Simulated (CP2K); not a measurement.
# Near-edge X-ray absorption of 4-methylpyridine by TDDFT

Wanted: line positions and strengths at the C K edge of 4-methylpyridine.

Calculated with CP2K 2026.2; linear-response TDDFT with core-valence separation, all-electron GAPW.

This is a report of a sequence of runs, with most program output left out.

**1. The structure**

Bond lengths: C1–C2 1.498 Å, C2–C3 1.396 Å, C3–C4 1.387 Å, C4–N5 1.350 Å, N5–C6 1.350 Å, C2–C7 1.396 Å, C6–C7 1.387 Å, C1–H8 1.094 Å, C1–H9 1.095 Å, C1–H10 1.095 Å, C3–H11 1.085 Å, C4–H12 1.086 Å, C6–H13 1.086 Å, C7–H14 1.085 Å. Angles: C1–C2–C3 120.7°, C1–C2–C7 120.7°, C3–C2–C7 118.5°, C2–C1–H8 110.0°, C2–C1–H9 110.9°, C2–C1–H10 110.9°, H8–C1–H9 108.9°, H8–C1–H10 108.9°, H9–C1–H10 107.2°, C2–C3–C4 118.6°, C2–C3–H11 121.4°, C4–C3–H11 120.0°, C3–C4–N5 123.9°, C3–C4–H12 120.9°.

**2. Geometry**

The start structure is a rough guess, built from the bonding pattern.

run.inp reads:

```
&GLOBAL
  PROJECT mol
  RUN_TYPE GEO_OPT
  PRINT_LEVEL LOW
  PREFERRED_DIAG_LIBRARY SCALAPACK
&END GLOBAL
&MOTION
  &GEO_OPT
    OPTIMIZER BFGS
    MAX_ITER 60
    MAX_FORCE 6.0E-4
    MAX_DR 6.0E-3
    RMS_DR 3.0E-3
  &END GEO_OPT
&END MOTION
&FORCE_EVAL
  &DFT
    BASIS_SET_FILE_NAME BASIS_MOLOPT_UZH
    POTENTIAL_FILE_NAME POTENTIAL_UZH
    CHARGE 0
    &MGRID
      CUTOFF 320
      REL_CUTOFF 40
    &END MGRID
    &SCF
      EPS_SCF 1.0E-6
      MAX_SCF 60
    &END SCF
    &XC
      &XC_FUNCTIONAL PBE
      &END XC_FUNCTIONAL
    &END XC
  &END DFT
  &SUBSYS
    &CELL
      ABC 12 12 12
      PERIODIC XYZ
    &END CELL
    &TOPOLOGY
      &CENTER_COORDINATES
      &END CENTER_COORDINATES
    &END TOPOLOGY
    &COORD
      C     1.998000   -0.129000    0.099300
      C     0.503800   -0.030200    0.049300
      C    -0.124500    1.205000   -0.120200
      C    -1.509000    1.242000   -0.193000
      N    -2.296100    0.147800   -0.118800
      C    -1.667300   -1.037400    0.030500
      C    -0.289900   -1.176900    0.113400
      H     2.399100   -0.256000   -0.911000
      H     2.434400    0.772200    0.542700
      H     2.312800   -0.978600    0.714400
      H     0.446600    2.124300   -0.194200
      H    -2.036500    2.183000   -0.319600
      H    -2.320300   -1.903800    0.081200
      H     0.148900   -2.162500    0.226200
    &END COORD
    &KIND C
      BASIS_SET TZV2P-MOLOPT-PBE-GTH-q4
      POTENTIAL GTH-PBE-q4
    &END KIND
    &KIND N
      BASIS_SET TZV2P-MOLOPT-PBE-GTH-q5
      POTENTIAL GTH-PBE-q5
    &END KIND
    &KIND H
      BASIS_SET TZV2P-MOLOPT-PBE-GTH-q1
      POTENTIAL GTH-PBE-q1
    &END KIND
  &END SUBSYS
&END FORCE_EVAL
```

Run with:

```console
$ OMP_NUM_THREADS=2 cp2k.psmp -i run.inp -o run.out
```

Elapsed: 3.5 min, on 2 threads of Arm Neoverse V1, shared host; peak memory 1 GiB; 6 min of CPU time.

The optimisation converged. Bond lengths (Å): C1–C2 1.504, C2–C3 1.401, C2–C7 1.401, C3–C4 1.397, C4–N5 1.346, N5–C6 1.346, C6–C7 1.397, C–H 1.091 to 1.101.

**3. C K edge, PBEh(45%), aug-cc-pVDZ**

One atom of each bonding pattern is excited: C1 (bonded to C and 3 H), C2 (bonded to 3 C), C3 (bonded to 2 C and H), counted 2 times and C4 (bonded to C, N and H), counted 2 times.

run.inp reads:

```
&GLOBAL
  PROJECT mol
  RUN_TYPE ENERGY
  PRINT_LEVEL LOW
  PREFERRED_DIAG_LIBRARY SCALAPACK
&END GLOBAL
&FORCE_EVAL
  &DFT
    BASIS_SET_FILE_NAME EMSL_BASIS_SETS
    POTENTIAL_FILE_NAME POTENTIAL
    AUTO_BASIS RI_XAS MEDIUM
    CHARGE 0
    &MGRID
      CUTOFF 300
      REL_CUTOFF 50
      NGRIDS 5
    &END MGRID
    &QS
      METHOD GAPW
    &END QS
    &POISSON
      PERIODIC NONE
      PSOLVER WAVELET
    &END POISSON
    &SCF
      SCF_GUESS ATOMIC
      EPS_SCF 1.0E-07
      MAX_SCF 60
    &END SCF
    &XC
      &XC_FUNCTIONAL
        &HYB_GGA_XC_PBEH
          _BETA 0.45
        &END HYB_GGA_XC_PBEH
      &END XC_FUNCTIONAL
      &HF
        FRACTION 0.45
        &MEMORY
          MAX_MEMORY 4800
        &END MEMORY
      &END HF
    &END XC
    &XAS_TDP
      &DONOR_STATES
        DEFINE_EXCITED BY_INDEX
        ATOM_LIST 1 2 3 4
        STATE_TYPES 1s 1s 1s 1s
        N_SEARCH 7
        LOCALIZE
      &END DONOR_STATES
      TAMM_DANCOFF T
      N_EXCITED 30
      GRID C 150 200
      &KERNEL
        RI_REGION 3
        &XC_FUNCTIONAL
          &HYB_GGA_XC_PBEH
            _BETA 0.45
          &END HYB_GGA_XC_PBEH
        &END XC_FUNCTIONAL
        &EXACT_EXCHANGE
          FRACTION 0.45
        &END EXACT_EXCHANGE
      &END KERNEL
    &END XAS_TDP
    &LOCALIZE
    &END LOCALIZE
  &END DFT
  &SUBSYS
    &CELL
      ABC 13 13 13
      PERIODIC NONE
    &END CELL
    &TOPOLOGY
      &CENTER_COORDINATES
      &END CENTER_COORDINATES
    &END TOPOLOGY
    &COORD
      C     2.015385   -0.126621    0.113346
      C     0.515965   -0.031381    0.043555
      C    -0.136278    1.197895   -0.120802
      C    -1.529754    1.233341   -0.208576
      N    -2.318294    0.144851   -0.142340
      C    -1.686012   -1.031785    0.019799
      C    -0.299021   -1.168871    0.117567
      H     2.441154   -0.254455   -0.893953
      H     2.457022    0.782811    0.540369
      H     2.336184   -0.987155    0.714258
      H     0.435744    2.125442   -0.175710
      H    -2.045466    2.188768   -0.337418
      H    -2.328004   -1.915012    0.076102
      H     0.141375   -2.157827    0.253804
    &END COORD
    &KIND C
      BASIS_SET aug-cc-pVDZ
      POTENTIAL ALL
    &END KIND
    &KIND N
      BASIS_SET aug-cc-pVDZ
      POTENTIAL ALL
    &END KIND
    &KIND H
      BASIS_SET aug-cc-pVDZ
      POTENTIAL ALL
    &END KIND
  &END SUBSYS
&END FORCE_EVAL
```

Elapsed: 2.1 min, on 2 threads; peak memory 2.5 GiB; 3.8 min of CPU time.

224 basis functions. The leading line of an atom is its first one with 35 % of the strongest within 2.5 eV of its lowest line over the strength cut. The first lines with a strength over 0.0015, states within 0.01 eV together:

```tsv
atom	energy (eV)	states	strength, one atom
C1 (bonded to C and 3 H)	283.94	1	0.0064
	284.17	1	0.0047
	284.76	1	0.0158
	284.94	1	0.0211
	285.81	1	0.0061
	285.92	1	0.0025
	285.99	1	0.0020
C2 (bonded to 3 C)	281.43	1	0.0578
	285.96	1	0.0036
	286.79	1	0.0029
	287.51	1	0.0024
	287.87	1	0.0076
	288.07	1	0.0045
	288.18	1	0.0020
C3 (bonded to 2 C and H), 2 alike	281.42	1	0.0488
	284.24	1	0.0117
	285.10	1	0.0030
	285.62	1	0.0025
	285.80	1	0.0032
	286.38	1	0.0043
	286.62	1	0.0046
C4 (bonded to C, N and H), 2 alike	281.70	1	0.0565
	285.15	1	0.0108
	285.96	1	0.0026
	286.56	1	0.0022
	286.76	1	0.0016
	287.50	1	0.0024
	287.81	1	0.0056
```

On this uncorrected scale the thresholds (GW2X ionisation energy less its shift, from the run below) lie at C1 286.1, C2 286.9, C3 286.2 and C4 286.9 eV; lines above them are discretised continuum.

Broadened with Gaussians of full width 0.5 eV, alike atoms added (oscillator strength per eV; rows of zeros left out):

```tsv
E (eV)	sum	C1	C2	C3
280.75	0.002	0.000	0.001	0.001
281.00	0.041	0.000	0.014	0.026
281.25	0.231	0.000	0.075	0.133
281.50	0.409	0.000	0.102	0.170
281.75	0.296	0.000	0.036	0.055
282.00	0.086	0.000	0.003	0.005
282.25	0.008	0.000	0.000	0.000
282.50	0.001	0.000	0.000	0.000
282.75	0.001	0.000	0.000	0.001
283.00	0.002	0.001	0.000	0.001
283.25	0.003	0.002	0.000	0.000
283.50	0.004	0.003	0.000	0.000
283.75	0.015	0.009	0.000	0.003
284.00	0.043	0.018	0.000	0.024
284.25	0.058	0.014	0.000	0.044
284.50	0.044	0.022	0.000	0.021
284.75	0.069	0.057	0.000	0.005
285.00	0.096	0.054	0.000	0.011
285.25	0.067	0.017	0.000	0.013
285.50	0.036	0.007	0.001	0.017
285.75	0.049	0.017	0.004	0.021
286.00	0.049	0.017	0.007	0.016
286.25	0.046	0.014	0.004	0.021
286.50	0.072	0.023	0.005	0.031
286.75	0.080	0.031	0.007	0.024
287.00	0.068	0.036	0.005	0.015
287.25	0.074	0.043	0.005	0.014
287.50	0.079	0.030	0.010	0.017
287.75	0.090	0.012	0.021	0.024
288.00	0.087	0.007	0.025	0.025
288.25	0.064	0.006	0.015	0.017
288.50	0.055	0.012	0.005	0.017
288.75	0.076	0.033	0.006	0.019
289.00	0.083	0.033	0.023	0.014
289.25	0.076	0.013	0.034	0.015
```

**4. GW2X correction, C K edge**

Changed: GW2X switched on. The orbitals of the earlier run with this functional and basis are copied in, so most of the SCF is skipped.

Changes to run.inp since step 3:

```diff
@@ -25,3 +25,3 @@
     &SCF
-      SCF_GUESS ATOMIC
+      SCF_GUESS RESTART
       EPS_SCF 1.0E-07
@@ -64,2 +64,4 @@
       &END KERNEL
+      &GW2X
+      &END GW2X
     &END XAS_TDP
```

Elapsed: 55 s, on 2 threads; peak memory 2.8 GiB; 100 s of CPU time.

The closing ENERGY line (-285.750 Ha) differs from the SCF total energy (-287.321 Ha); it is printed after the GW2X step and isn't used here.

Against PBEh(45%) in aug-cc-pVDZ, the leading lines move by +6.33 eV (C1, to 291.09), +5.53 eV (C2, to 286.96), +5.81 eV (C3, to 287.23) and +5.80 eV (C4, to 287.50).

```tsv
atom	GW2X shift (eV)	core ionisation energy (eV)	leading line (eV)	term value (eV)
C1	6.33	292.47	291.09	1.38
C2	5.53	292.39	286.96	5.43
C3	5.81	292.00	287.23	4.77
C4	5.80	292.75	287.50	5.25
```

**5. Another functional, C K edge**

Changed: functional from PBEh(45%) to PBEh(60%).

Changes to run.inp since step 3:

```diff
@@ -32,3 +32,3 @@
         &HYB_GGA_XC_PBEH
-          _BETA 0.45
+          _BETA 0.60
         &END HYB_GGA_XC_PBEH
@@ -36,3 +36,3 @@
       &HF
-        FRACTION 0.45
+        FRACTION 0.6
         &MEMORY
@@ -57,3 +57,3 @@
           &HYB_GGA_XC_PBEH
-            _BETA 0.45
+            _BETA 0.60
           &END HYB_GGA_XC_PBEH
@@ -61,3 +61,3 @@
         &EXACT_EXCHANGE
-          FRACTION 0.45
+          FRACTION 0.6
         &END EXACT_EXCHANGE
```

Run time: 2.2 min. Hardware: 2 threads; peak memory 2.6 GiB.

Against PBEh(45%) in aug-cc-pVDZ, the leading lines move by +4.34 eV (C1, to 289.10), +3.92 eV (C2, to 285.35), +4.13 eV (C3, to 285.55) and +3.93 eV (C4, to 285.63); the strength of C1's goes from 0.0158 to 0.0289. The next line of C1 over the strength cut lies 0.53 eV higher, against 0.18.

**6. Another basis, C K edge**

Changed: basis from aug-cc-pVDZ to pc-2.

Changes to run.inp since step 3:

```diff
@@ -94,3 +94,3 @@
     &KIND C
-      BASIS_SET aug-cc-pVDZ
+      BASIS_SET pc-2
       POTENTIAL ALL
@@ -98,3 +98,3 @@
     &KIND N
-      BASIS_SET aug-cc-pVDZ
+      BASIS_SET pc-2
       POTENTIAL ALL
@@ -102,3 +102,3 @@
     &KIND H
-      BASIS_SET aug-cc-pVDZ
+      BASIS_SET pc-2
       POTENTIAL ALL
```

The job ended after 3.2 min (2 threads; peak memory 4.7 GiB; 6 min of CPU time).

Against PBEh(45%) in aug-cc-pVDZ, the leading lines move by +0.04 eV (C1, to 284.80), -0.30 eV (C2, to 281.13), -0.25 eV (C3, to 281.17) and -0.29 eV (C4, to 281.41); the strength of C1's goes from 0.0158 to 0.0278.

```tsv
atom	energy (eV)	states	strength, one atom
C1 (bonded to C and 3 H)	283.92	1	0.0047
	283.96	1	0.0095
	284.80	1	0.0278
	284.97	1	0.0339
C2 (bonded to 3 C)	281.13	1	0.0609
	286.19	1	0.0085
	287.49	1	0.0104
	287.75	1	0.0027
C3 (bonded to 2 C and H), 2 alike	281.17	1	0.0511
	284.25	1	0.0182
	285.54	1	0.0023
	285.98	1	0.0024
C4 (bonded to C, N and H), 2 alike	281.41	1	0.0594
	285.23	1	0.0183
	286.43	1	0.0021
	287.31	1	0.0020
```

**7. Full TDDFT, C K edge**

Changed: the Tamm–Dancoff approximation dropped. The orbitals of the earlier run with this functional and basis are copied in, so most of the SCF is skipped.

Changes to run.inp since step 3:

```diff
@@ -25,3 +25,3 @@
     &SCF
-      SCF_GUESS ATOMIC
+      SCF_GUESS RESTART
       EPS_SCF 1.0E-07
@@ -50,3 +50,3 @@
       &END DONOR_STATES
-      TAMM_DANCOFF T
+      TAMM_DANCOFF F
       N_EXCITED 30
```

Wall time 50 s (2 threads); peak memory 2.5 GiB; 92 s of CPU time.

Against PBEh(45%) in aug-cc-pVDZ, the leading lines stay where they were.

**8. The C K edge level by level**

```tsv
level	exact exchange (%)	C1 (eV)	C2 (eV)	C3 (eV)	C4 (eV)
PBEh(45%)	45	284.76*	281.43	281.42	281.70
PBEh(60%)	60	289.10*	285.35	285.55	285.63
PBEh(45%) + GW2X	45	291.09*	286.96	287.23	287.50
```

Leading lines; a star marks one with a weaker line over the strength cut below it.

**9. Summary of results**

| Property | Result |
| --- | --- |
| C 1s ionisation energy, PBEh(45%) + GW2X | C1 292.47, C2 292.39, C3 292.00 and C4 292.75 eV |
| C K edge, leading lines, PBEh(45%) + GW2X | C1 291.09 eV, C2 286.96 eV, C3 287.23 eV and C4 287.50 eV |

What this shows: At PBEh(45%) + GW2X the leading lines run from C2 (bonded to 3 C) to C1 (bonded to C and 3 H) over 4.13 eV. Lines are vertical, at one geometry, with no vibrational structure. GW2X ionisation energies and lines can be off by 1 to 2 eV either way, and a good line position may hide errors that cancel. These values hold no scalar relativity, about 0.1 eV for C 1s. Rydberg lines, and the discretised continuum above threshold, depend on the basis and the box.

[Logs are printed without paths, hosts, clocks, repeated set-up lines and the standing remarks that a program may print on its own settings, such as how far it seeks lower states.]

[Hosts, paths, dates, database ids (printed as entryN), source tags and the programs' standing remarks are cut or masked in the printed files.]
